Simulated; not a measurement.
# Calculated records

A hypothetical structure for LaInSi3. The structure is tetragonal, space group I4mm (No. 107). The conventional cell has a = 4.853 Å, b = 4.853 Å, c = 9.232 Å, α = 90.00°, β = 90.00°, γ = 90.00°. Nearest to La lie 13 Si at 3.09 to 3.76 Å and 5 In at 3.49 to 3.61 Å. In has 5 Si at 2.66 to 2.73 Å nearest. Nearest to Si lie 4 Si at 2.53 Å and 1 In at 2.66 Å and 5 La at 3.09 to 3.76 Å. Nearest to Si lie 6 Si at 2.53 to 3.43 Å and 2 In at 2.73 Å and 4 La at 3.30 to 3.39 Å. Farther neighbours are not listed. The calculation used DFT, PBE, plane-wave PAW, files of the set soft_1, scalar-relativistic, no spin, cell and ions relaxed at zero pressure; PAW set soft_1 (and 1 further level or step), with cutoff 420 eV, 8×8×8 k-mesh, Fermi-Dirac occupations, smearing width 0.05 eV, PAW set soft 1 in one of its runs. The space group, relaxed is I4mm. The conventional cell is a = 4.853, b = 4.853, c = 9.232 Å; α = 90.0°, β = 90.0°, γ = 90.0° and the volume per atom is 21.74 Å³ (guess 21.44). It took 2 runs, 49 s in all on 4 threads of Arm Neoverse V2, shared host (the runs of this entry). LaInSi3 relaxes to I4mm with a = 4.853, b = 4.853 and c = 9.232 Å. The guessed volume was near the relaxed one. Bands cross the Fermi level, so it is a metal or semimetal at this level. Spin-orbit coupling is left out, which can matter for elements this heavy.

[Hosts, paths, dates, database ids (printed as entryN), source tags and the programs' standing remarks are cut or masked in the printed files.]
